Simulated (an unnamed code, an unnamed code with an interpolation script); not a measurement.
## Settings in Wannier-interpolated G0W0: CdSe (Cadmoselite)

Aim: vary the Wannier model and the GW settings for CdSe (Cadmoselite) and see what the interpolated bands lose.

Program: the unnamed code. Level of theory: maximally localised Wannier functions, r2SCAN, plane waves, PAW; PAW set soft_1. Results are calculated unless marked as measured.

The database entry behind the starting cell differs from later determinations by our own check (inner coordinate of an old entry), so it need not match the best structure at ambient conditions.

### Step 1. Set-up

It takes space group P6_3mc (No. 186, hexagonal). Conventional cell: a = 4.300 Å, b = 4.300 Å, c = 7.020 Å, α = 90.00°, β = 90.00°, γ = 120.00°. Nearest to Cd lie 4 Se at 2.61 to 2.70 Å. Nearest to Se lie 4 Cd at 2.61 to 2.70 Å. Farther neighbours and most contacts between anions are not listed.

The cell and positions come from the Crystallography Open Database and are kept as given unless a step says otherwise.

### Step 2. Wannier model on 12×12×8

Localised functions give a small Hamiltonian that interpolates between mesh points at no cost.

input.yaml reads:

```yaml
crystal:
  lattice:
    - [4.3, 0.0, 0.0]
    - [-2.15, 3.72390924, 0.0]
    - [0.0, 0.0, 7.02]
  atoms:
    - { symbol: Cd, position: [0.33333333, 0.66666667, 0.0] }
    - { symbol: Cd, position: [0.66666667, 0.33333333, 0.5] }
    - { symbol: Se, position: [0.33333333, 0.66666667, 0.385] }
    - { symbol: Se, position: [0.66666667, 0.33333333, 0.885] }
kpoints:
  mp_grid: { grid: [6, 6, 4] }
hamiltonian:
  xc: r2scan
  pseudopotentials: { kind: paw, paw: { folder: soft_1 } }
scf:
  occupations: { method: fixed }
  n_extra_bands: 59
output:
  wannier:
    kmesh: [12, 12, 8]
    projections: [{ species: Cd, l: s, shell: 5 }, { species: Se, l: p, shell: 4 }]
    minimise: true
    write_hr: true
    seedname: w
    conv_tol: 1.0e-06
    max_iter: 20000
    stability_check: false
    disentanglement:
      window: [2.52, 14.33]
      frozen_window: [2.52, 9.59]
      conv_tol: 1.0e-08
```

Started as:

```console
$ dft run input.yaml --threads 3 --pin off --max-ram 92160MiB --backend cuda --events-out ev --progress --plain --runs-dir out --devices 1 --max-vram 13GiB
```

Numbers of over 12 decimals in the logs are rounded to 6 here.

Output:

```text
scf.n_extra_bands = 59 over 36 filled bands (N_el = 72.0): the run solves 95 bands
GPUs: using 1 of 1 available (devices: 1).
Engine: dft, x86_64-unknown-linux-gnu
Pseudopotentials: kind: paw
Pseudopotential: Cd, paw, valence charge 20, recommended cutoff 500 eV (meta_gga), soft_1/Cd.paw
Pseudopotential: Se, paw, valence charge 16, recommended cutoff 500 eV (meta_gga), soft_1/Se.paw
Functional definition: r2SCAN
  parameter k0 = 0.174
  parameter k1 = 0.065
  parameter a1 = 4.9479
  exchange = r2scan_x(k0 = k0, k1 = k1, a1 = a1)
  correlation = r2scan_c
device memory: the entry about to start is reckoned to put 3.6 GiB on a device that reports 40.0 GiB free (of which the cap on the GPU budget leaves the run 13.0 GiB)
GPU FFT provider: cuFFT
GPU libraries: cuBLAS 13.8.2, cuFFT 12.4.0, cuSOLVER 12.3.4
Crystal: 4 atoms, lattice volume = 112.410 Å³
Basis set: ecut = 500 eV, 2863 PW (Γ), exchange–correlation on 128×128×216 points (64 copies of the dense FFT grid, shifted against one another)
Bands: 95, of which v1, the nominal top of the filled ones, is band 36 counted from 1 (35 counted from 0)
Symmetry: 12 space group operations
Space group: P63mc (ITA 186), of the structure as read, at distance tolerance 4.8e-5 Å
k-points: 21 of 144 (time reversal used)
Non-local potential: Cd, projectors of the file, l = 0: 3, l = 1: 2, l = 2: 2, l = 3: 1
Non-local potential: Se, projectors of the file, l = 0: 2, l = 1: 2, l = 2: 3, l = 3: 1
PAW form: soft (Blöchl's): semilocal exchange-correlation on the pseudo side does not see the compensation charge
PAW frozen core: Cd, regenerated for the run's functional (the file was generated under x = pbe(κ = 0.804, μ = 0.219515), c = pbe(β = 0.066725))
PAW frozen core: Se, regenerated for the run's functional (the file was generated under x = pbe(κ = 0.804, μ = 0.219515), c = pbe(β = 0.066725))
PAW one-centre angular grid: Cd, 590 points (default); XC on 160 Gauss nodes
PAW one-centre angular grid: Se, 590 points (default); XC on 160 Gauss nodes
Initial density: superposition of atomic densities (chi_scale 0.1, normalization cell, long waves kept (reshape's long-wave potential 0.00 eV rms))
Initial wavefunctions: pseudopotential atomic-orbital guess
GPU buffer pool allocated for 55296 grid points (all kernels)
GPU transforms: local potential and band sums: pruned to the plane-wave sphere, on 32×32×54
Functional: x = r2scan, c = r2scan; τ floored in thin density (d = 2e-4 eV/Å³)
SCF iter   1: F=—  HF=-27496.546126 eV  |F-HF|=—  |Δ(HF+E_count)|=         —  Δρ=5.17e-2  dr2=2.65e0  dr2_τ=5.99e-3  ethr=3.10e-3  ⟨swp⟩=4.2  Hψ=6527  notcnv=0  defer=1149
preconditioner: auto → Resta (q_TF=auto, 2.533 Å⁻¹)  ε∞=1.5  [insulator: Δε(μ)=0.765 eV  Ē_g=28.870 eV  n_scr=34 (ndim 8)  ℏωp=21.0 eV  f_vac=0.161  ε∞_Penn≈1.5]
[...]
NSCF: frozen V_eff on 21 k-points
[...]
device memory: the entry about to start is reckoned to put 3.0 GiB on a device that reports 40.1 GiB free (of which the cap on the GPU budget leaves the run 13.0 GiB)
NSCF: frozen V_eff on 98 k-points
the Wannier pass solved 98 of the 1152 points of its mesh, and has the states at the others by symmetry: states obtained by the crystal's operations at points that were solved too leave a residual of 4.64e-13 eV (read by the count's bands and the next), within 4.76e-6 eV
SCF converged after 8 iterations
Free energy (F): -27495.787471 eV
Harris-Foulkes:  -27495.787471 eV  (|F-HF|=1.67e-10)
Internal energy: -27495.787471 eV  (E = F + TS)
E sigma→0 (E₀):  -27495.787471 eV
Fermi energy:    7.001486 eV
--- Per-component energies (eV) ---
  E_band       = -1867.990856
  E_kinetic    = 1104.451972
  E_local      = -13282.286473  (includes V_loc(G=0)·N_el)
  E_nonlocal   = -465.279018
  E_hartree    = 6461.697605
  E_xc         = -459.380531
  E_vxc        = -628.387238  (∫ρ·V_xc dr)
  E_paw        = -12527.329229  (= ΣΔE_a)
  E_vpaw       = -1559.296130  (= ΣTr[D̂ρ^β])
  E_aug_tail   = 0.000019  (compensation charges beyond the density's cutoff)
  E_vtau       = 39.413008  (kinetic-family band-sum trace: ∫τ·v_τ [+ j·A + Jᵃ·Aᵃ] dr)
  E_ewald      = -8323.002766
  E_core_change = -4.659049  (= ΣΔE_core)
  E_smearing   = -0.000000  (= −TS)
  E_closure    = -0.000000  (closes the sum)
  Σ components = -27495.787471   (vs F -27495.787471, Δ=0.00e0)
--- Band table (eV; the first three rows and the last of 21) ---
  k-point 0: bands = [... 32 lower, 6.2787, 6.9878, 7.0015, 7.0015, 8.1921, 9.5953, 13.4071, 13.4071, ... 55 higher]
  k-point 1: bands = [... 32 lower, 6.3780, 6.3780, 6.8885, 6.8885, 9.1423, 9.7016, 13.2039, 13.4832, ... 55 higher]
  k-point 2: bands = [... 32 lower, 6.6265, 6.6265, 6.6265, 6.6265, 9.8048, 9.8048, 13.2790, 13.2790, ... 55 higher]
  k-point 20: bands = [... 32 lower, 4.4736, 4.4736, 5.9258, 5.9258, 11.2825, 11.2825, 13.2238, 13.2238, ... 55 higher]
Wannier search: line search 1 of at most 20000: gauge-dependent spread (as the search counts it) 1.3118633 Å², largest recent change 8.1e-2 Å² against conv_tol 1.0e-6 Å², 0 stops escaped
Wannier search: line search 100 of at most 20000: gauge-dependent spread (as the search counts it) 1.1737014 Å², largest recent change 2.9e-6 Å² against conv_tol 1.0e-6 Å², 0 stops escaped
Wannier search: line search 200 of at most 20000: gauge-dependent spread (as the search counts it) 1.1734997 Å², largest recent change 1.6e-6 Å² against conv_tol 1.0e-6 Å², 0 stops escaped
Wannier search: line search 300 of at most 20000: gauge-dependent spread (as the search counts it) 1.1733123 Å², largest recent change 2.5e-6 Å² against conv_tol 1.0e-6 Å², 0 stops escaped
Wannier search: line search 400 of at most 20000: gauge-dependent spread (as the search counts it) 1.1731376 Å², largest recent change 2.3e-6 Å² against conv_tol 1.0e-6 Å², 0 stops escaped
Wannier search: line search 500 of at most 20000: gauge-dependent spread (as the search counts it) 1.1729777 Å², largest recent change 1.2e-6 Å² against conv_tol 1.0e-6 Å², 0 stops escaped
Wannier search: line search 600 of at most 20000: gauge-dependent spread (as the search counts it) 1.1728265 Å², largest recent change 2.0e-6 Å² against conv_tol 1.0e-6 Å², 0 stops escaped
```

The job ended after 48 s (1 × NVIDIA H100 80GB HBM3 (shared by 6 runs) with 3 threads of AMD EPYC 7R13 (Zen 3), shared host; peak memory 2.7 GiB; 62 s of CPU time).

Reading the cycles: dr2 is the Hartree energy of the density residual (eV), the measure of convergence; HF is the Harris–Foulkes estimate of the energy, which meets the free energy F at convergence.

Numbers from this step:

```yaml
gauge_invariant_spread: 25.96 Å²
diagonal_spread: 0.1421 Å²
off_diagonal_spread: 1.031 Å²
total_spread: 27.13 Å²
least_projectability: 0.4639
localisation_steps: 693
disentanglement_steps: 271
r_m_s_interpolation_error: 6.38e-4 eV
r_m_s_error_near_the_gap: 8.36e-4 eV
```

Near the gap the model misses directly solved bands by 0.8 meV r.m.s. and by 13 meV at most in the window tested. This tests the starting bands, not the corrections carried with them.

### Step 3. Wannier model on 6×6×4

Edit input.yaml of step 2 so:

```diff
@@ -20,3 +20,3 @@
   wannier:
-    kmesh: [12, 12, 8]
+    kmesh: [6, 6, 4]
     projections: [{ species: Cd, l: s, shell: 5 }, { species: Se, l: p, shell: 4 }]
```

Output:

```text
[...]
GPUs: using 1 of 1 available (devices: 1).
[...]
GPU FFT provider: cuFFT
GPU libraries: cuBLAS 13.8.2, cuFFT 12.4.0, cuSOLVER 12.3.4
Crystal: 4 atoms, lattice volume = 112.410 Å³
Basis set: ecut = 500 eV, 2863 PW (Γ), exchange–correlation on 128×128×216 points (64 copies of the dense FFT grid, shifted against one another)
Bands: 95, of which v1, the nominal top of the filled ones, is band 36 counted from 1 (35 counted from 0)
Symmetry: 12 space group operations
[...]
k-points: 21 of 144 (time reversal used)
[...]
GPU buffer pool allocated for 55296 grid points (all kernels)
[...]
SCF iter   1: F=—  HF=-27496.546126 eV  |F-HF|=—  |Δ(HF+E_count)|=         —  Δρ=5.17e-2  dr2=2.65e0  dr2_τ=5.99e-3  ethr=3.10e-3  ⟨swp⟩=4.2  Hψ=6527  notcnv=0  defer=1149
[...]
SCF iter   8: F=-27495.787471 eV  HF=-27495.787471 eV  |F-HF|=1.67e-10  |Δ(HF+E_count)|=   1.95e-7  Δρ=1.23e-6  dr2=1.52e-9  dr2_τ=1.39e-10  ethr=1.39e-10  ⟨swp⟩=11.4  Hψ=13628  notcnv=0
SCF 1 converged in 8 iterations: F = -27495.787471 eV  dr2 = 1.52e-9
[...]
NSCF: frozen V_eff on 21 k-points
[...]
SCF converged after 8 iterations
Free energy (F): -27495.787471 eV
[...]
Internal energy: -27495.787471 eV  (E = F + TS)
E sigma→0 (E₀):  -27495.787471 eV
Fermi energy:    7.001486 eV
[...]
--- Band table (eV; the first three rows and the last of 21) ---
  k-point 0: bands = [... 32 lower, 6.2787, 6.9878, 7.0015, 7.0015, 8.1921, 9.5953, 13.4071, 13.4071, ... 55 higher]
  k-point 1: bands = [... 32 lower, 6.3780, 6.3780, 6.8885, 6.8885, 9.1423, 9.7016, 13.2039, 13.4832, ... 55 higher]
  k-point 2: bands = [... 32 lower, 6.6265, 6.6265, 6.6265, 6.6265, 9.8048, 9.8048, 13.2790, 13.2790, ... 55 higher]
  k-point 20: bands = [... 32 lower, 4.4736, 4.4736, 5.9258, 5.9258, 11.2825, 11.2825, 13.2238, 13.2238, ... 55 higher]
[...]
```

It took 14 s on 1 × NVIDIA H100 80GB HBM3 (shared by 6 runs) with 3 threads; peak memory 1.3 GiB.

This step gave:

```yaml
gauge_invariant_spread: 24.15 Å²
diagonal_spread: 0.1409 Å²
off_diagonal_spread: 1.057 Å²
total_spread: 25.34 Å²
least_projectability: 0.4639
localisation_steps: 236
disentanglement_steps: 62
r_m_s_interpolation_error: 0.002147 eV
r_m_s_error_near_the_gap: 0.002651 eV
```

Near the gap the model misses directly solved bands by 2.7 meV r.m.s. and by 18 meV at most in the window tested. This tests the starting bands, not the corrections carried with them.

Frozen up to 2.59 eV; above it the model need not follow the bands. Electronic bands along the path, in eV, zero at the valence-band top; v1 is the highest filled band, c1 the lowest empty one:

```tsv
point	v4	v3	v2	v1	c1	c2
Γ	-0.72	-0.01	0.00	0.00	1.19	2.59
halfway	-2.13	-1.36	-0.45	-0.43	3.10	4.19
M	-2.59	-1.89	-1.25	-0.84	3.74	4.34
halfway	-2.68	-2.17	-1.42	-1.33	4.46	4.99
K	-3.12	-1.81	-1.81	-1.81	5.29	5.29
halfway	-2.51	-1.70	-0.76	-0.57	3.58	4.62
Γ	-0.72	-0.01	0.00	0.00	1.19	2.59
halfway	-0.62	-0.62	-0.11	-0.11	2.14	2.70
A	-0.38	-0.38	-0.38	-0.38	2.89	2.89
halfway	-1.36	-1.36	-0.92	-0.92	4.15	4.15
L	-1.40	-1.40	-1.31	-1.31	3.93	3.93
halfway	-2.05	-2.05	-1.14	-1.14	4.46	4.46
H	-2.53	-2.53	-1.08	-1.08	4.85	4.85
halfway	-1.39	-1.39	-1.22	-1.22	4.45	4.45
A	-0.38	-0.38	-0.38	-0.38	2.89	2.89
jump to L	-1.40	-1.40	-1.31	-1.31	3.93	3.93
halfway	-2.12	-1.75	-1.08	-1.01	3.73	4.22
M	-2.59	-1.89	-1.25	-0.84	3.74	4.34
jump to H	-2.53	-2.53	-1.08	-1.08	4.85	4.85
halfway	-2.96	-2.04	-1.44	-1.44	5.06	5.06
K	-3.12	-1.81	-1.81	-1.81	5.29	5.29
```

The same for Kohn-Sham, solved directly:

```tsv
point	v4	v3	v2	v1	c1	c2
Γ	-0.72	-0.01	0.00	0.00	1.19	2.59
M	-2.59	-1.89	-1.25	-0.84	3.69	3.70
K	-3.12	-1.81	-1.81	-1.81	4.66	5.29
Γ	-0.72	-0.01	0.00	0.00	1.19	2.59
A	-0.38	-0.38	-0.38	-0.38	2.80	2.80
L	-1.40	-1.40	-1.31	-1.31	3.40	3.40
H	-2.53	-2.53	-1.08	-1.08	4.28	4.28
A	-0.38	-0.38	-0.38	-0.38	2.80	2.80
L	-1.40	-1.40	-1.31	-1.31	3.40	3.40
M	-2.59	-1.89	-1.25	-0.84	3.69	3.70
H	-2.53	-2.53	-1.08	-1.08	4.28	4.28
K	-3.12	-1.81	-1.81	-1.81	4.66	5.29
```

The first set of electronic bands as a text plot (rows in eV, shown from -4.3 to 2.6 only):

```
    2.4 |                  +  +  +
    2.2 |  +
    1.9 | +                 +   +
    1.6 |                    +
    1.3 |+                    ++
    1.0 |
    0.7 |
    0.4 |
    0.1 |                     *
   -0.1 |***               *******
   -0.4 |   **            *      ****                 ***
   -0.7 |**  ****        ** *****   **               **     *
   -1.0 |  *   * **     ** ***       ***     *****  **   *** *
   -1.3 | ***   ****   **   *         *******     ***    * ** *
   -1.6 |  ****    ** **  **     *         *       *     *     *
   -1.9 |      ***  ***    *                *     *       ***  **
   -2.2 |   *     **  ** *        *          *   *        *   *
   -2.5 |    *   **     * *        **         ***     ***  ***
   -2.7 |    ****  *   * *        *  *               *       **
   -3.0 |     *     ***  *            *             *          **
   -3.3 |      *        *        *     *
   -3.6 |       ***** **                *          *        *
   -3.9 |   ***     *******     *        *        *       **  ***
   -4.2 |***   *****       *****          ********       *****
         Γ      M    K        Γ   A       L    H       A|L M|H  K
```

### Step 4. A faulty Wannier input

This step: maximally localised Wannier functions, r2SCAN, plane waves, PAW.

Edit input.yaml of step 3 so:

```diff
@@ -26,3 +26,3 @@
     conv_tol: 1.0e-06
-    max_iter: 20000
+    max_iter: 3
     stability_check: false
```

Started as:

```console
$ dft run input.yaml --threads 3 --pin off --max-ram 92160MiB --backend cpu --events-out ev --progress --plain --runs-dir out
```

Output:

```text
Error: invalid value for `output.wannier.max_iter`: must be ≥ 5; got 3
```

The job ended after 0.15 s (3 threads; peak memory 0.086 GiB).

The program refused the input before any cycle.

The program's message: “Error: invalid value for `output.wannier.max_iter`: must be ≥ 5; got 3”

The fault put into this input: too few iterations.

### Step 5. G0W0: 6×6×4 mesh, 516 empty bands, screening to 160 eV, PAW set soft_1 files

G0W0 replaces the xc potential by the self-energy, built once from these orbitals. Only a window of levels is corrected, while the sums run over the empty bands that the input names.

This step: G0W0 on r2SCAN, plane waves, PAW; PAW set soft_1.

input.yaml, the sections that differ from step 4:

```yaml
scf:
  occupations: { method: fixed }
gw:
  n_empty_bands: 516
  ecut_chi: 160.0
  qp_bands: [v6, c2]
  screening: { model: contour_deformation }
# crystal, kpoints, hamiltonian: as in step 4
# output: removed
```

Started as:

```console
$ dft run input.yaml --threads 3 --pin off --max-ram 92160MiB --backend cuda --events-out ev --progress --plain --runs-dir out --devices 1 --max-vram 13GiB
```

Output:

```text
GPUs: using 1 of 1 available (devices: 1).
[...]
GPU FFT provider: cuFFT
GPU libraries: cuBLAS 13.8.2, cuFFT 12.4.0, cuSOLVER 12.3.4
Crystal: 4 atoms, lattice volume = 112.410 Å³
Basis set: ecut = 500 eV, 2863 PW (Γ), exchange–correlation on 128×128×216 points (64 copies of the dense FFT grid, shifted against one another)
Bands: 44, of which v1, the nominal top of the filled ones, is band 36 counted from 1 (35 counted from 0)
[...]
0    38      9.5953    -8.3376    -3.8054   -12.2913  0.7978     9.7441     9.7436  root
[...]
20    35      5.9258   -18.2790     1.9396   -15.7419  0.7573     5.3160     5.3283  root
    20    36      5.9258   -18.2790     1.9396   -15.7419  0.7573     5.3160     5.3283  root
    20    37     11.2826    -7.9968    -4.0357   -12.2175  0.7893    11.4684    11.4676  root
    20    38     11.2826    -7.9968    -4.0357   -12.2175  0.7893    11.4684    11.4676  root
[key lines of the parts left out:]
SCF converged after 8 iterations
Free energy (F): -27495.787471 eV
Fermi energy:    7.001491 eV
```

Elapsed: 2.8 min, on 1 × NVIDIA H100 80GB HBM3 (shared by 6 runs) with 3 threads; peak memory 2.3 GiB.

The G0W0 gap on the mesh is 1.729 eV.

(Part 1 of 2 ends here.)

[Paths, hosts, dates, memory and timing lines, banners, echoed tables and standing remarks are left out of the program output.]

[Logs are printed without paths, hosts, clocks, repeated set-up lines and the standing remarks that a program may print on its own settings, such as how far it seeks lower states.]

[Runs of the session that timed out or met a known fault of the program may be left out.]

[Hosts, paths, dates, database ids (printed as entryN), source tags and the programs' standing remarks are cut or masked in the printed files.]
